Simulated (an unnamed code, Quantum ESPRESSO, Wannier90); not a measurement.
# straight Ir chain, spacing 2.14 Å: Wannier functions and conductance, part 3 of 6

Aim: a Wannier model and the conductance steps that follow from it, for this wire: straight Ir chain, spacing 2.14 Å.

Quantum ESPRESSO 7.5 and Wannier90 3.1.0; plane-wave DFT, PBEsol, GBRV ultrasoft pseudopotentials; cross-check by the unnamed code with PAW datasets.

So far. Step 2 (Self-consistent run): The run needed 13 iterations to bring the estimated error under 1e-07 Ry. Step 6 (Wannier functions and transport, with dis_win_max − E_F …): The outer window must hold at least num_wann states at every k: widen it, with enough bands computed to fill it.

## Step 7: Neighbour list from wannier90 -pp

Level of this step: maximally localised Wannier functions and ballistic conductance; plane-wave DFT, PBEsol, GBRV ultrasoft pseudopotentials (Wannier90).

The cure tried: a wider outer window, at both ends where needed.

The .win file sets projections and windows: states in the frozen window are kept exactly, the outer window gives room to disentangle.

File wan.win:

```
num_wann = 9
num_bands = 36
num_iter = 200
num_print_cycles = 20
conv_tol = 1e-8
conv_window = 5
guiding_centres = true
dis_num_iter = 1500
dis_conv_tol = 1e-8
dis_win_min = -13.6089
dis_win_max = 17.3911
dis_froz_max = -1.1089
search_shells = 120
fermi_energy = -2.6089

transport = true
transport_mode = bulk
one_dim_axis = z
dist_cutoff = 17.01
dist_cutoff_mode = one_dim
tran_win_min = -4.0
tran_win_max = 2.0
tran_energy_step = 0.02

bands_plot = true
bands_num_points = 96
begin kpoint_path
G 0.0 0.0 0.0 Z 0.0 0.0 0.5
end kpoint_path

begin projections
Ir:s;p;d
end projections

begin unit_cell_cart
ang
  8.0000000000 0.0000000000 0.0000000000
  0.0000000000 8.0000000000 0.0000000000
  0.0000000000 0.0000000000 2.1390000000
end unit_cell_cart

begin atoms_frac
  Ir 0.0000000000 0.0000000000 0.0000000000
end atoms_frac

mp_grid = 1 1 16
begin kpoints
  0.0 0.0 0.0000000000
  0.0 0.0 0.0625000000
  0.0 0.0 0.1250000000
  0.0 0.0 0.1875000000
  0.0 0.0 0.2500000000
  0.0 0.0 0.3125000000
  0.0 0.0 0.3750000000
  0.0 0.0 0.4375000000
  0.0 0.0 0.5000000000
  0.0 0.0 0.5625000000
  0.0 0.0 0.6250000000
  0.0 0.0 0.6875000000
  0.0 0.0 0.7500000000
  0.0 0.0 0.8125000000
  0.0 0.0 0.8750000000
  0.0 0.0 0.9375000000
end kpoints
```

Launch:

```console
$ OMP_NUM_THREADS=1 wannier90.x -pp wan > wan.pp.log
```

The log of the run:

```text
[banner, memory and clock lines left out]
+---------------------------------------------------+
             |                                                   |
             |                   WANNIER90                       |
             |                                                   |
             +---------------------------------------------------+
             |                                                   |
             |        Welcome to the Maximally-Localized         |
             |        Generalized Wannier Functions code         |
             |                             |
             |                                                   |
             |                                                   |
             |  Wannier90 Developer Group:                       |
             |    Giovanni Pizzi    (EPFL)                       |
             |    Valerio Vitale    (Cambridge)                  |
             |    David Vanderbilt  (Rutgers University)         |
             |    Nicola Marzari    (EPFL)                       |
             |    Ivo Souza         (Universidad del Pais Vasco) |
             |    Arash A. Mostofi  (Imperial College London)    |
             |    Jonathan R. Yates (University of Oxford)       |
             |                                                   |
             |  For the full list of Wannier90 3.x authors,      |
             |  please check the code documentation and the      |
             |  README on the GitHub page of the code            |
             |                                                   |
             |                                                   |
             |                                                   |
             |  [ref] "Wannier90 as a community code:            |
             |        new features and applications",            |
             |        165902 (2020).                             |
             |            |
             |                                                   |
             |  in any publications arising from the use of      |
             |                                                   |
             |  [ref] "Maximally Localized Generalised Wannier   |
             |         Functions for Composite Energy Bands"     |
             |         N. Marzari and D. Vanderbilt              |
             |         Phys. Rev. B 56 12847 (1997)              |
             |                                                   |
             |  [ref] "Maximally Localized Wannier Functions     |
             |         for Entangled Energy Bands"               |
             |         I. Souza, N. Marzari and D. Vanderbilt    |
             |         Phys. Rev. B 65 035109 (2001)             |
             |                                                   |
             |                                                   |
             | Copyright (c) 1996-2020                           |
             |        The Wannier90 Developer Group and          |
             |        individual contributors                    |
             |                                                   |
             |      Release: 3.1.0        5th March    2020      |
             |                                                   |
             | This program is free software; you can            |
             | redistribute it and/or modify it under the terms  |
             | of the GNU General Public License as published by |
             | the Free Software Foundation; either version 2 of |
             | the License, or (at your option) any later version|
             |                                                   |
             | This program is distributed in the hope that it   |
             | will be useful, but WITHOUT ANY WARRANTY; without |
             | even the implied warranty of MERCHANTABILITY or   |
             | FITNESS FOR A PARTICULAR PURPOSE. See the GNU     |
             | General Public License for more details.          |
             |                                                   |
             | You should have received a copy of the GNU General|
             | Public License along with this program; if not,   |
             | write to the Free Software Foundation, Inc.,      |
             | 675 Mass Ave, Cambridge, MA 02139, USA.           |
             |                                                   |
             +---------------------------------------------------+
             +---------------------------------------------------+

 ******************************************************************************
 * -> Using CODATA 2006 constant values                                       *
 *    (                      *
 * -> Using Bohr value from CODATA                                            *
 ******************************************************************************

 Running in serial (with parallel executable)

                                    ------
                                    SYSTEM
                                    ------

                              Lattice Vectors (Ang)
                    a_1     8.000000   0.000000   0.000000
                    a_2     0.000000   8.000000   0.000000
                    a_3     0.000000   0.000000   2.139000

                   Unit Cell Volume:     136.89600  (Ang^3)

                        Reciprocal-Space Vectors (Ang^-1)
                    b_1     0.785398   0.000000   0.000000
                    b_2     0.000000   0.785398   0.000000
                    b_3     0.000000   0.000000   2.937441

 *----------------------------------------------------------------------------*
 |   Site       Fractional Coordinate          Cartesian Coordinate (Ang)     |
 +----------------------------------------------------------------------------+
 | Ir   1   0.00000   0.00000   0.00000   |    0.00000   0.00000   0.00000    |
 *----------------------------------------------------------------------------*
                                ------------
                                K-POINT GRID
                                ------------

             Grid size =  1 x  1 x 16      Total points =   16

 *---------------------------------- MAIN ------------------------------------*
 |  Number of Wannier Functions               :                 9             |
 |  Number of Objective Wannier Functions     :                 9             |
 |  Number of input Bloch states              :                36             |
 |  Output verbosity (1=low, 5=high)          :                 1             |
[...]
|  Write on-site energies <0n|H|0n> to file  :                 F             |
 |  Use guiding centre to control phases      :                 T             |
 |  Use phases for initial projections        :                 F             |
 |  Iterations before starting guiding centres:                 0             |
 |  Iterations between using guiding centres  :                 1             |
 *----------------------------------------------------------------------------*
 *------------------------------- DISENTANGLE --------------------------------*
 |  Using band disentanglement                :                 T             |
 |  Total number of iterations                :              1500             |
 |  Mixing ratio                              :             0.500             |
 |  Convergence tolerence                     :         1.000E-08             |
 |  Convergence window                        :                 3             |
 *----------------------------------------------------------------------------*
 *-------------------------------- PLOTTING ----------------------------------*
 |  Plotting interpolated bandstructure       :                 T             |
 |   Number of K-path sections                :                 1             |
 |   Divisions along first K-path section     :                96             |
 |   Output format                            :           gnuplot             |
 |   Output mode                              :               s-k             |
 *----------------------------------------------------------------------------*
 |   K-space path sections:                                                   |
 |    From: G       0.000  0.000  0.000     To: Z       0.000  0.000  0.500   |
 *----------------------------------------------------------------------------*
 *------------------------------- TRANSPORT ----------------------------------*
 |  Transport mode                            :              bulk             |
 |   Hamiltonian from external files          :                 F             |
 |   System extended in                       :                 z             |
 |   Centre of the unit cell to which WF are translated (fract. coords):      |
 |                                       0.000000,    0.000000,    0.000000   |
 |  Fermi energy (eV)                         :            -2.609             |
 *----------------------------------------------------------------------------*

 *---------------------------------- K-MESH ----------------------------------*
 +----------------------------------------------------------------------------+
 |                    Distance to Nearest-Neighbour Shells                    |
 |                    ------------------------------------                    |
 |          Shell             Distance (Ang^-1)          Multiplicity         |
 |          -----             -----------------          ------------         |
 |             1                   0.183590                      2            |
 |             2                   0.367180                      2            |
 |             3                   0.550770                      2            |
 |             4                   0.734360                      2            |
 |             5                   0.785398                      4            |
 |             6                   0.806570                      8            |
 |             7                   0.866990                      8            |
 |             8                   0.917950                      2            |
 |             9                   0.959270                      8            |
 |            10                   1.075237                      8            |
 |            11                   1.101540                      2            |
 |            12                   1.110721                      4            |
 |            13                   1.125791                      8            |
 |            14                   1.169838                      8            |
 |            15                   1.208091                      8            |
 |            16                   1.239778                      8            |
[...]
|           113                   2.983058                     16            |
 |           114                   2.987002                      8            |
 |           115                   3.002190                      8            |
 |           116                   3.012248                      8            |
 |           117                   3.038494                     16            |
 |           118                   3.040626                      8            |
 |           119                   3.088532                     16            |
 |           120                   3.103223                      8            |
 +----------------------------------------------------------------------------+
 | The b-vectors are chosen automatically                                     |
 | The following shells are used:   1,  5                                     |
 +----------------------------------------------------------------------------+
 |                        Shell   # Nearest-Neighbours                        |
 |                        -----   --------------------                        |
 |                          1               2                                 |
 |                          5               4                                 |
 +----------------------------------------------------------------------------+
 | Completeness relation is fully satisfied [Eq. (B1), PRB 56, 12847 (1997)]  |
 +----------------------------------------------------------------------------+
 |                  b_k Vectors (Ang^-1) and Weights (Ang^2)                  |
 |                  ----------------------------------------                  |
 |            No.         b_k(x)      b_k(y)      b_k(z)        w_b           |
 |            ---        --------------------------------     --------        |
 |             1         0.000000    0.000000    0.183590    14.834462        |
 |             2         0.000000    0.000000   -0.183590    14.834462        |
 |             3         0.785398    0.000000    0.000000     0.810569        |
 |             4         0.000000    0.785398    0.000000     0.810569        |
 |             5         0.000000   -0.785398    0.000000     0.810569        |
 |             6        -0.785398    0.000000    0.000000     0.810569        |
 +----------------------------------------------------------------------------+
 |                           b_k Directions (Ang^-1)                          |
 |                           -----------------------                          |
 |            No.           x           y           z                         |
 |            ---        --------------------------------                     |
 |             1         0.000000    0.000000    0.183590                     |
 |             2         0.785398    0.000000    0.000000                     |
 |             3         0.000000    0.785398    0.000000                     |
 +----------------------------------------------------------------------------+

 *============================================================================*

 Starting a new Wannier90 calculation ...

 Exiting... wan.nnkp written.
```

## Step 8: Overlaps and projections

pw2wannier90.x computes the overlaps between neighbouring k-points and the projections.

File wan.p2w.in:

```
&inputpp
  prefix = 'nscf'
  outdir = './out'
  seedname = 'wan'
  write_mmn = .true.
  write_amn = .true.
  write_unk = .false.
/
```

Launch:

```console
$ OMP_NUM_THREADS=1 mpirun -n 4 pw2wannier90.x -in wan.p2w.in > wan.p2w.out
```

The log of the run:

```text
[banner, memory and clock lines left out]
Program PW2WANNIER v.7.5 starts
[citation notice left out]

[...]
Reading nscf_save data

     ./out/nscf.save/

[...]
negative rho (up, down):  3.210E-01 0.000E+00
     Reading collected, re-writing distributed wavefunctions

      Spin CASE ( default = unpolarized )

  Wannier mode is: standalone

  -----------------
  *** Reading nnkp
  -----------------

  Checking info from wannier.nnkp file

  - Real lattice is ok
  - Reciprocal lattice is ok
  - K-points are ok
  - Number of wannier functions is ok (  9)
  - All guiding functions are given

  Projections:
    0.000000    0.000000    0.000000  0  1  1    1.000000
    0.000000    0.000000    0.000000  1  1  1    1.000000
    0.000000    0.000000    0.000000  1  2  1    1.000000
    0.000000    0.000000    0.000000  1  3  1    1.000000
    0.000000    0.000000    0.000000  2  1  1    1.000000
    0.000000    0.000000    0.000000  2  2  1    1.000000
    0.000000    0.000000    0.000000  2  3  1    1.000000
    0.000000    0.000000    0.000000  2  4  1    1.000000
    0.000000    0.000000    0.000000  2  5  1    1.000000

  Reading data about k-point neighbours

  All neighbours are found

  Opening pp-files

  *** Compute  A projections

  Number of local k points =       16
       1       2       3       4       5       6       7       8       9      10
      11      12      13      14      15      16
  AMN calculated

  ---------------
  *** Compute  M
  ---------------

  Number of local k points =       16
       1       2       3       4       5       6       7       8       9      10
      11      12      13      14      15      16
  MMN calculated

  *** Orbital terms are not computed

  *** SHC terms are not computed

  ----------------
  *** Write bands
  ----------------

  *** Plot info is not printed

  *** Parity info is not printed

  ------------
  *** Stop pp
  ------------

     Internal routines:
```

Hardware: 4 MPI ranks.

(Part 3 of 6 ends here.)

[Logs are printed without paths, hosts, clocks, repeated set-up lines and the standing remarks that a program may print on its own settings, such as how far it seeks lower states.]

[Hosts, paths, dates, database ids (printed as entryN), source tags and the programs' standing remarks are cut or masked in the printed files.]

[Maps of the electrostatic potential energy from the unnamed code leave out the sawtooth potential of an applied field or a dipole correction, so their vacuum need not be flat; planar profiles and work functions include it.]
